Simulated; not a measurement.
**SnS2 monolayer (1T): modes against biaxial strain in the plane of the sheet**

Aim: how do the optical modes of SnS2 monolayer (1T) shift and split under this strain?

Program: an electronic-structure code. Level of theory: DFT PBE, scalar-relativistic, plane waves, PAW; PAW set soft_1. Results are calculated unless marked as measured.

This is a report of a sequence of runs, with most program output left out.

## 1. Set-up

The cell holds 3 atoms: 1 Sn and 2 S. Its edges and angles: a = 3.670 Å, b = 3.670 Å, c = 29.504 Å, α = 90.0°, β = 90.0°, γ = 120.0°. Vacuum lies along c. The height across the vacuum is the one that the program set for its solve, not the one typed.

Structure file:

```cif
data_structure
_symmetry_space_group_name_H-M 'P 1'
_symmetry_Int_Tables_number 1
_cell_length_a 3.6700
_cell_length_b 3.6700
_cell_length_c 29.5040
_cell_angle_alpha 90.000
_cell_angle_beta 90.000
_cell_angle_gamma 120.000
_cell_volume 344.15
loop_
_atom_site_label
_atom_site_type_symbol
_atom_site_fract_x
_atom_site_fract_y
_atom_site_fract_z
_atom_site_occupancy
Sn1 Sn 0.00000 0.00000 0.33894 1
S2 S 0.33333 0.66667 0.38727 1
S3 S 0.66667 0.33333 0.29060 1
```

## 2. A rough relaxation first

The start is far from rest, so a relaxation with loose tolerances brings it close first. The program lengthens the typed cell of 20.0 Å along the normal to 29.5 Å, as its cut-off of the electrostatics needs, and moves no atom.

input.yaml reads:

```yaml
crystal:
  lattice:
    - [3.67, 0.0, 0.0]
    - [-1.835, 3.17831, 0.0]
    - [0.0, 0.0, 20.0]
  atoms:
    - { symbol: Sn, position: [0.0, 0.0, 0.5] }
    - { symbol: S, position: [0.333333, 0.666667, 0.5713] }
    - { symbol: S, position: [0.666667, 0.333333, 0.4287] }
  periodic: [true, true, false]
kpoints:
  mp_grid: { grid: [6, 6, 1] }
hamiltonian:
  xc: pbe
  pseudopotentials: { kind: paw, paw: { folder: soft_1 } }
scf:
  occupations: { method: gaussian, width: 0.1 }
output:
  forces: true
  stress: true
  eigenvalues: true
relax:
  adjacent_minimum: "off"
  f_tol: 0.05
  max_steps: 80
  cell: { stress_2d_tol: 0.02 }
```

Command:

```console
$ dft run input.yaml --threads 4 --pin off --max-ram 16384MiB --backend cpu --events-out ev --progress --plain --runs-dir out
```

The job ended after 5.2 s (4 threads of Arm Neoverse V2, shared host; peak memory 0.55 GiB; 19 s of CPU time).

The steps of the relaxation:

| step | energy less that of the first step (eV) | largest force component (eV/Å) | volume (Å³) |
| --- | --- | --- | --- |
| 1 | 0.0000 | 0.6907 | 344.15 |
| 2 | 0.0061 | 0.6919 | 343.68 |
| 3 | -0.0475 | 0.0273 | 348.68 |
| 4 | -0.0479 | 0.0041 | 349.83 |
| 5 | -0.0480 | 0.0001 | 350.34 |
| 6* | -0.0481 | 0.0001 | 350.34 |

Relaxation steps marked * repeat the geometry before them on a plane-wave basis chosen anew for their cell, so energy and pressure can jump there. Relaxation step 2 was tried and not accepted.

The run keeps the 12 symmetry operations that it works with, so distortions that break them were not tested.

| cell as run | before | after | change |
| --- | --- | --- | --- |
| a (Å) | 3.670 | 3.703 | +0.9 % |
| b (Å) | 3.670 | 3.703 | +0.9 % |

The atoms that moved most (Å, along periodic axes as changes of fractional coordinates times the final cell, across vacuum about the mean position):

| atom | dx | dy | dz | length |
| --- | --- | --- | --- | --- |
| S3 | 0.000 | 0.000 | -0.051 | 0.051 |
| S2 | 0.000 | 0.000 | 0.051 | 0.051 |

The relaxed structure:

```xyz
3
Lattice="3.7029 0.0000 0.0000 -1.8514 3.2068 0.0000 0.0000 0.0000 29.5040" Properties=species:S:1:pos:R:3
Sn    0.0000    0.0000   10.0000
S     0.0000    2.1379   11.4774
S     1.8514    1.0689    8.5226
```

Numbers from this step:

```yaml
gap_on_the_k_mesh: 1.574 eV
area_per_atom: 3.958 Å²
```

The relaxation ends with a largest force component of 7.5e-5 eV/Å.

## 3. Bringing the structure to rest

Harmonic phonons are second derivatives at a point where the forces vanish, and they are wanted at zero stress, so atoms and cell are relaxed first.

input.yaml reads:

```yaml
crystal:
  lattice:
    - [3.7028723551, 0.0, 0.0]
    - [-1.8514361776, 3.2067815265, 0.0]
    - [0.0, 0.0, 29.504]
  atoms:
    - { symbol: Sn, position: [0.0, 0.0, 0.3389370933] }
    - { symbol: S, position: [0.3333333333, 0.6666666667, 0.3890131407] }
    - { symbol: S, position: [0.6666666667, 0.3333333333, 0.2888610458] }
  periodic: [true, true, false]
kpoints:
  mp_grid: { grid: [9, 9, 1] }
hamiltonian:
  xc: pbe
  pseudopotentials: { kind: paw, paw: { folder: soft_1 } }
scf:
  occupations: { method: gaussian, width: 0.02 }
output:
  forces: true
  stress: true
  eigenvalues: true
  write_density: true
  write_potential: true
  elf: true
  volumetric_format: npy
relax:
  adjacent_minimum: "off"
  f_tol: 0.005
  max_steps: 80
  cell: { stress_2d_tol: 0.02 }
```

Wall time 6.3 s (4 threads); peak memory 0.61 GiB; 23 s of CPU time.

Little changed from the start: no atom moved by 0.005 Å and no cell edge by 0.1 %.

Numbers from this step:

| Property | Result |
| --- | --- |
| gap on the k-mesh | 1.637 eV |
| area per atom | 3.956 Å² |

Electrostatic potential energy in the ac plane at fractional y = 0.000, with atoms of Sn within 0.2 Å of it. With pseudopotentials it is smooth inside the atoms' cores, unlike the true potential.

Values in eV, 24 rows by 14 columns, each cell a mean:
```
  0   0   0   0   0   0   0   0   0   0   0   0   0   0
  0   0   0   0   0   0   0   0   0   0   0   0   0   0
  0   0   0   0   0   0   0   0   0   0   0   0   0   0
  0   0   0   0   0   0   0   0   0   0   0   0   0   0
  0   0   0   0   0   0   0   0   0   0   0   0   0   0
  0   0   0   0   0   0   0   0   0   0   0   0   0   0
  0   0   0   0   0   0   0   0   0   0   0   0   0   0
  0   0   0   0   0   0   0   0   0   0   0   0   0   0
  0   0   0   0   0   0   0   0   0   0   0   0   0   0
  0   0   0   0   0   0   0   0   0   0   0   0   0   0
  0   0   0   0   0   0   0   0   0   0   0   0   0   0
  0   0   0   0   0   0   0   0   0   0   0   0   0   0
  0   0   0   0   0   0   0   0   0   0   0   0   0   0
  0   0   0  -1  -1  -1  -1  -1  -1  -1  -1   0   0   0
 -6  -5  -5  -4  -4  -5  -6  -6  -6  -4  -4  -4  -5  -6
 -6  -9 -13 -13 -11  -7  -5  -4  -5  -8 -11 -13 -12  -8
-11 -11 -11 -10  -8  -6  -6  -6  -6  -6  -8 -10 -11 -11
 -2  -2  -2  -2  -2  -3  -4  -4  -4  -3  -2  -2  -2  -2
  0   0   0   0   0   0   0   0   0   0   0   0   0   0
  0   0   0   0   0   0   0   0   0   0   0   0   0   0
  0   0   0   0   0   0   0   0   0   0   0   0   0   0
  0   0   0   0   0   0   0   0   0   0   0   0   0   0
  0   0   0   0   0   0   0   0   0   0   0   0   0   0
  0   0   0   0   0   0   0   0   0   0   0   0   0   0
```
Columns run along a (3.7 Å; values clipped at the 3rd and 97th percentile), rows up along c (29.5 Å). Atoms in or near the plane, at fractional coordinates: Sn at (0.00, 0.34).

Valence density in the ac plane at fractional y = 0.000, with atoms of Sn within 0.2 Å of it. It is the smooth field of the valence electrons, not physical close to the nuclei.

Ten steps, logarithmic in the rise over the least value, from '_' (0.00 × 1e0 e/Å³) to '@' (7.23 × 1e0 e/Å³), each cell a mean:
```
____________________________
____________________________
____________________________
____________________________
____________________________
____________________________
____________________________
____________________________
____________________________
____________________________
____________________________
____________________________
____________________________
____________......__________
::::::::::----------::::::::
@@@@##++--::::::::----**%%@@
####++----------------==**##
____......::::::::::......__
____________________________
____________________________
____________________________
____________________________
____________________________
____________________________
```
Columns run along a (3.7 Å), rows up along c (29.5 Å). Atoms in or near the plane, at fractional coordinates: Sn at (0.00, 0.34).

ELF in the ac plane at fractional y = 0.000, with atoms of Sn within 0.2 Å of it. It is the smooth field of the valence electrons, not physical close to the nuclei.

Ten even steps from '0' (0.00) to '9' (0.73), each cell a mean:
```
00000000000000
00000000000000
00000000000000
00000000000000
00000000000000
00000000000000
00000000000000
00000000000000
00000000000000
00000000000000
00000000000000
00000000000000
00000000000000
00012466542000
11247999986321
01233443443311
22345677765322
00135899975210
00000122210000
00000000000000
00000000000000
00000000000000
00000000000000
00000000000000
```
Columns run along a (3.7 Å), rows up along c (29.5 Å). Atoms in or near the plane, at fractional coordinates: Sn at (0.00, 0.34).

## 4. Tight relaxation

Phonons need small forces and stress, so the relaxation is finished with tight tolerances on 9×9×1 k points.

input.yaml, the sections that differ from step 3:

```yaml
crystal:
  lattice:
    - [3.7018951047, 0.0, 0.0]
    - [-1.8509475524, 3.2059352028, 0.0]
    - [0.0, 0.0, 29.504]
  atoms:
    - { symbol: Sn, position: [0.0, 0.0, 0.3389370933] }
    - { symbol: S, position: [0.3333333333, 0.6666666667, 0.3890436592] }
    - { symbol: S, position: [0.6666666667, 0.3333333333, 0.2888305273] }
  periodic: [true, true, false]
scf:
  occupations: { method: fixed }
relax:
  adjacent_minimum: "off"
  f_tol: 0.001
  max_steps: 60
  cell: { stress_2d_tol: 0.002 }
# kpoints, hamiltonian, output: as in step 3
```

Run time: 4.7 s. Hardware: 4 threads; peak memory 0.6 GiB; 17 s of CPU time.

Little changed from the start: no atom moved by 0.005 Å and no cell edge by 0.1 %.

Numbers from this step:

* area per atom: 3.955 Å²

ELF in the ac plane at fractional y = 0.000, with atoms of Sn within 0.2 Å of it. It is the smooth field of the valence electrons, not physical close to the nuclei.

Ten even steps from '_' (0.00) to '@' (0.73), each cell a mean:
```
____________________________
____________________________
____________________________
____________________________
____________________________
____________________________
____________________________
____________________________
____________________________
____________________________
____________________________
____________________________
____________________________
______..::==****++==::______
....::==##@@@@@@@@%%**--::..
__..::----====--====----....
::::--==++**######**++--::::
____..--++%%@@@@@@##++::..__
__________..::::::..________
____________________________
____________________________
____________________________
____________________________
____________________________
```
Columns run along a (3.7 Å), rows up along c (29.5 Å). Atoms in or near the plane, at fractional coordinates: Sn at (0.00, 0.34).

Electrostatic potential energy in the ac plane at fractional y = 0.000, with atoms of Sn within 0.2 Å of it. With pseudopotentials it is smooth inside the atoms' cores, unlike the true potential.

Ten even steps from '_' (-13 eV) to '@' (0 eV), each cell a mean:
```
@@@@@@@@@@@@@@@@@@@@@@@@@@@@
@@@@@@@@@@@@@@@@@@@@@@@@@@@@
@@@@@@@@@@@@@@@@@@@@@@@@@@@@
@@@@@@@@@@@@@@@@@@@@@@@@@@@@
@@@@@@@@@@@@@@@@@@@@@@@@@@@@
@@@@@@@@@@@@@@@@@@@@@@@@@@@@
@@@@@@@@@@@@@@@@@@@@@@@@@@@@
@@@@@@@@@@@@@@@@@@@@@@@@@@@@
@@@@@@@@@@@@@@@@@@@@@@@@@@@@
@@@@@@@@@@@@@@@@@@@@@@@@@@@@
@@@@@@@@@@@@@@@@@@@@@@@@@@@@
@@@@@@@@@@@@@@@@@@@@@@@@@@@@
@@@@@@@@@@@@@@@@@@@@@@@@@@@@
@@@@@@@@@@@@@@@@@@@@@@@@@@@@
++++********++++++**##****++
++--____..==******==..____--
......::==++++++++++--::....
%%%%%%%%%%####**####%%%%%%%%
@@@@@@@@@@@@@@@@@@@@@@@@@@@@
@@@@@@@@@@@@@@@@@@@@@@@@@@@@
@@@@@@@@@@@@@@@@@@@@@@@@@@@@
@@@@@@@@@@@@@@@@@@@@@@@@@@@@
@@@@@@@@@@@@@@@@@@@@@@@@@@@@
@@@@@@@@@@@@@@@@@@@@@@@@@@@@
```
Columns run along a (3.7 Å; values clipped at the 3rd and 97th percentile), rows up along c (29.5 Å). Atoms in or near the plane, at fractional coordinates: Sn at (0.00, 0.34).

Valence density in the ac plane at fractional y = 0.000, with atoms of Sn within 0.2 Å of it. It is the smooth field of the valence electrons, not physical close to the nuclei.

Values in units of 1e0 e/Å³, 24 rows by 14 columns, each cell a mean:
```
0.0 0.0 0.0 0.0 0.0 0.0 0.0 0.0 0.0 0.0 0.0 0.0 0.0 0.0
0.0 0.0 0.0 0.0 0.0 0.0 0.0 0.0 0.0 0.0 0.0 0.0 0.0 0.0
0.0 0.0 0.0 0.0 0.0 0.0 0.0 0.0 0.0 0.0 0.0 0.0 0.0 0.0
0.0 0.0 0.0 0.0 0.0 0.0 0.0 0.0 0.0 0.0 0.0 0.0 0.0 0.0
0.0 0.0 0.0 0.0 0.0 0.0 0.0 0.0 0.0 0.0 0.0 0.0 0.0 0.0
0.0 0.0 0.0 0.0 0.0 0.0 0.0 0.0 0.0 0.0 0.0 0.0 0.0 0.0
0.0 0.0 0.0 0.0 0.0 0.0 0.0 0.0 0.0 0.0 0.0 0.0 0.0 0.0
0.0 0.0 0.0 0.0 0.0 0.0 0.0 0.0 0.0 0.0 0.0 0.0 0.0 0.0
0.0 0.0 0.0 0.0 0.0 0.0 0.0 0.0 0.0 0.0 0.0 0.0 0.0 0.0
0.0 0.0 0.0 0.0 0.0 0.0 0.0 0.0 0.0 0.0 0.0 0.0 0.0 0.0
0.0 0.0 0.0 0.0 0.0 0.0 0.0 0.0 0.0 0.0 0.0 0.0 0.0 0.0
0.0 0.0 0.0 0.0 0.0 0.0 0.0 0.0 0.0 0.0 0.0 0.0 0.0 0.0
0.0 0.0 0.0 0.0 0.0 0.0 0.0 0.0 0.0 0.0 0.0 0.0 0.0 0.0
0.0 0.0 0.0 0.0 0.0 0.0 0.0 0.1 0.0 0.0 0.0 0.0 0.0 0.0
0.1 0.1 0.1 0.1 0.2 0.2 0.3 0.3 0.3 0.2 0.2 0.1 0.1 0.1
7.2 5.5 2.7 0.7 0.3 0.2 0.2 0.2 0.2 0.2 0.3 1.1 3.3 6.0
2.4 1.8 0.9 0.4 0.3 0.3 0.3 0.3 0.3 0.3 0.3 0.5 1.1 2.0
0.0 0.0 0.0 0.1 0.1 0.1 0.2 0.2 0.2 0.1 0.1 0.1 0.0 0.0
0.0 0.0 0.0 0.0 0.0 0.0 0.0 0.0 0.0 0.0 0.0 0.0 0.0 0.0
0.0 0.0 0.0 0.0 0.0 0.0 0.0 0.0 0.0 0.0 0.0 0.0 0.0 0.0
0.0 0.0 0.0 0.0 0.0 0.0 0.0 0.0 0.0 0.0 0.0 0.0 0.0 0.0
0.0 0.0 0.0 0.0 0.0 0.0 0.0 0.0 0.0 0.0 0.0 0.0 0.0 0.0
0.0 0.0 0.0 0.0 0.0 0.0 0.0 0.0 0.0 0.0 0.0 0.0 0.0 0.0
0.0 0.0 0.0 0.0 0.0 0.0 0.0 0.0 0.0 0.0 0.0 0.0 0.0 0.0
```
Columns run along a (3.7 Å), rows up along c (29.5 Å). Atoms in or near the plane, at fractional coordinates: Sn at (0.00, 0.34).

The largest force component left is 0.13 meV/Å, within the tolerances set.

## 5. Zone-centre response at rest

The force constants come from the linear response of the density to a displacement.

The modes at rest are the reference of the series.

input.yaml, the sections that differ from step 4:

```yaml
crystal:
  lattice:
    - [3.7014757281, 0.0, 0.0]
    - [-1.8507378641, 3.205572012, 0.0]
    - [0.0, 0.0, 29.504]
  atoms:
    - { symbol: Sn, position: [0.0, 0.0, 0.3389370933] }
    - { symbol: S, position: [0.3333333333, 0.6666666667, 0.3890449695] }
    - { symbol: S, position: [0.6666666667, 0.3333333333, 0.288829217] }
  periodic: [true, true, false]
output:
  eigenvalues: true
phonons:
  method: dfpt
# kpoints, hamiltonian, scf: as in step 4
# relax: removed
```

Elapsed: 28 s, on 4 threads; peak memory 0.97 GiB; 1.7 min of CPU time.

Numbers from this step:

| Quantity | Value |
| --- | --- |
| sum-rule residual before enforcement | 2.04e-4 eV/Å² |
| point group | -3m |
| highest optical mode at the zone centre (no LO-TO term) | 343.1 cm⁻¹ |
| lowest optical zone-centre mode | 187.2 cm⁻¹ |

Without the LO-TO term. Patterns of degenerate modes are one choice out of their space. Modes at Γ, with each element's share of the kinetic energy:

| mode | frequency (cm⁻¹) | symmetry | Sn % | S % |
| --- | --- | --- | --- | --- |
| 1 | 0.0 | acoustic | 65 | 35 |
| 2 | 0.0 | acoustic | 65 | 35 |
| 3 | 0.0 | acoustic | 65 | 35 |
| 4 | 187.2 | Eg | 0 | 100 |
| 5 | 187.2 | Eg | 0 | 100 |
| 6 | 193.9 | Eu | 35 | 65 |
| 7 | 193.9 | Eu | 35 | 65 |
| 8 | 294.9 | A1g | 0 | 100 |
| 9 | 343.1 | A2u | 35 | 65 |

Displacements in mode 4 (187.2 cm⁻¹), the largest set to 1:
```
Sn1  0.00  0.00  0.00
S2   0.00 -1.00  0.00
S3   0.00  1.00  0.00
```

Displacements in mode 9 (343.1 cm⁻¹), the largest set to 1:
```
Sn1  0.00  0.00  0.54
S2   0.00  0.00 -1.00
S3   0.00  0.00 -1.00
```

Before it was imposed, the acoustic sum rule was missed by 2.0e-4 eV/Å². Small misses are needed for a sound result but don't prove that mesh and cutoff are converged. The lowest optical mode is real, 187 cm⁻¹.

## 6. A member of the series: biaxial strain of +5 % in the plane of the sheet

The cell takes a biaxial strain of +5 % in the plane of the sheet. The cell is held, and the atoms relax in it.

input.yaml, the sections that differ from step 5:

```yaml
crystal:
  lattice:
    - [3.8865495145, 0.0, 0.0]
    - [-1.9432747572, 3.3658506126, 0.0]
    - [0.0, 0.0, 29.504]
  atoms:
    - { symbol: Sn, position: [0.0, 0.0, 0.3389370933] }
    - { symbol: S, position: [0.3333333333, 0.6666666667, 0.3872751707] }
    - { symbol: S, position: [0.6666666667, 0.3333333333, 0.2905990159] }
  periodic: [true, true, false]
output:
  forces: true
  stress: true
  eigenvalues: true
relax:
  adjacent_minimum: "off"
  f_tol: 0.001
  max_steps: 60
# kpoints, hamiltonian, scf: as in step 5
# phonons: removed
```

Wall time 5.6 s (4 threads); peak memory 0.6 GiB; 21 s of CPU time.

The steps of the relaxation:

| step | energy less that of the first step (eV) | largest force component (eV/Å) |
| --- | --- | --- |
| 1 | 0.0000 | 0.1106 |
| 2 | 0.0028 | 0.1892 |
| 3 | -0.0015 | 0.0030 |
| 4 | -0.0015 | 0.0000 |

Relaxation step 2 was tried and not accepted.

The run keeps the 12 symmetry operations that it works with, so distortions that break them were not tested.

The atoms that moved most (Å):

| atom | dx | dy | dz | length |
| --- | --- | --- | --- | --- |
| S2 | 0.000 | 0.000 | -0.014 | 0.014 |
| S3 | 0.000 | 0.000 | 0.014 | 0.014 |

Final coordinates:

```xyz
3
Lattice="3.8865 0.0000 0.0000 -1.9433 3.3659 0.0000 0.0000 0.0000 29.5040" Properties=species:S:1:pos:R:3
Sn    0.0000    0.0000   10.0000
S     0.0000    2.2439   11.4125
S     1.9433    1.1220    8.5875
```

Numbers from this step:

| Property | Result |
| --- | --- |
| gap on the k-mesh | 1.534 eV |
| area per atom | 4.361 Å² |

The largest force component left is 0.019 meV/Å.

## 7. Zone-centre modes of the member: biaxial strain of +5 % in the plane of the sheet

The zone-centre modes follow for biaxial strain of +5 % in the plane of the sheet.

input.yaml, the sections that differ from step 6:

```yaml
crystal:
  lattice:
    - [3.8865495145, 0.0, 0.0]
    - [-1.9432747572, 3.3658506126, 0.0]
    - [0.0, 0.0, 29.504]
  atoms:
    - { symbol: Sn, position: [0.0, 0.0, 0.3389370933] }
    - { symbol: S, position: [0.3333333333, 0.6666666667, 0.3868130408] }
    - { symbol: S, position: [0.6666666667, 0.3333333333, 0.2910611458] }
  periodic: [true, true, false]
output:
  eigenvalues: true
phonons:
  method: dfpt
# kpoints, hamiltonian, scf: as in step 6
# relax: removed
```

The job ended after 31 s (4 threads; peak memory 1.1 GiB).

This step gave:

```yaml
sum_rule_residual_before_enforcement: 2.09e-4 eV/Å²
highest_optical_mode_at_the_zone_centre_no_lo_to_term: 308.2 cm⁻¹
lowest_optical_zone_centre_mode: 169.6 cm⁻¹
```

Without the LO-TO term. Patterns of degenerate modes are one choice out of their space. The modes at Γ (shares of kinetic energy by element, %):

| mode | frequency (cm⁻¹) | symmetry | Sn % | S % |
| --- | --- | --- | --- | --- |
| 1 | 0.0 | acoustic | 65 | 35 |
| 2 | 0.0 | acoustic | 65 | 35 |
| 3 | 0.0 | acoustic | 65 | 35 |
| 4 | 169.6 | Eu | 35 | 65 |
| 5 | 169.6 | Eu | 35 | 65 |
| 6 | 184.8 | Eg | 0 | 100 |
| 7 | 184.8 | Eg | 0 | 100 |
| 8 | 262.9 | A1g | 0 | 100 |
| 9 | 308.2 | A2u | 35 | 65 |

Displacements in mode 5 (169.6 cm⁻¹), the largest set to 1:
```
Sn1  0.00  0.54  0.00
S2   0.00 -1.00  0.00
S3   0.00 -1.00  0.00
```

Displacements in mode 9 (308.2 cm⁻¹), the largest set to 1:
```
Sn1  0.00  0.00  0.54
S2   0.00  0.00 -1.00
S3   0.00  0.00 -1.00
```

The lowest optical mode is real, 170 cm⁻¹, and the highest lies at 308.2 cm⁻¹.

Between step 5 and this run (strain 5 %) the value for the highest optical mode at the zone centre (no LO-TO term) moves from 343 cm⁻¹ to 308 cm⁻¹ (-10 %).

[end of part 1 of 2]

[Logs are printed without paths, hosts, clocks, repeated set-up lines and the standing remarks that a program may print on its own settings, such as how far it seeks lower states.]

[Hosts, paths, dates, database ids (printed as entryN), source tags and the programs' standing remarks are cut or masked in the printed files.]
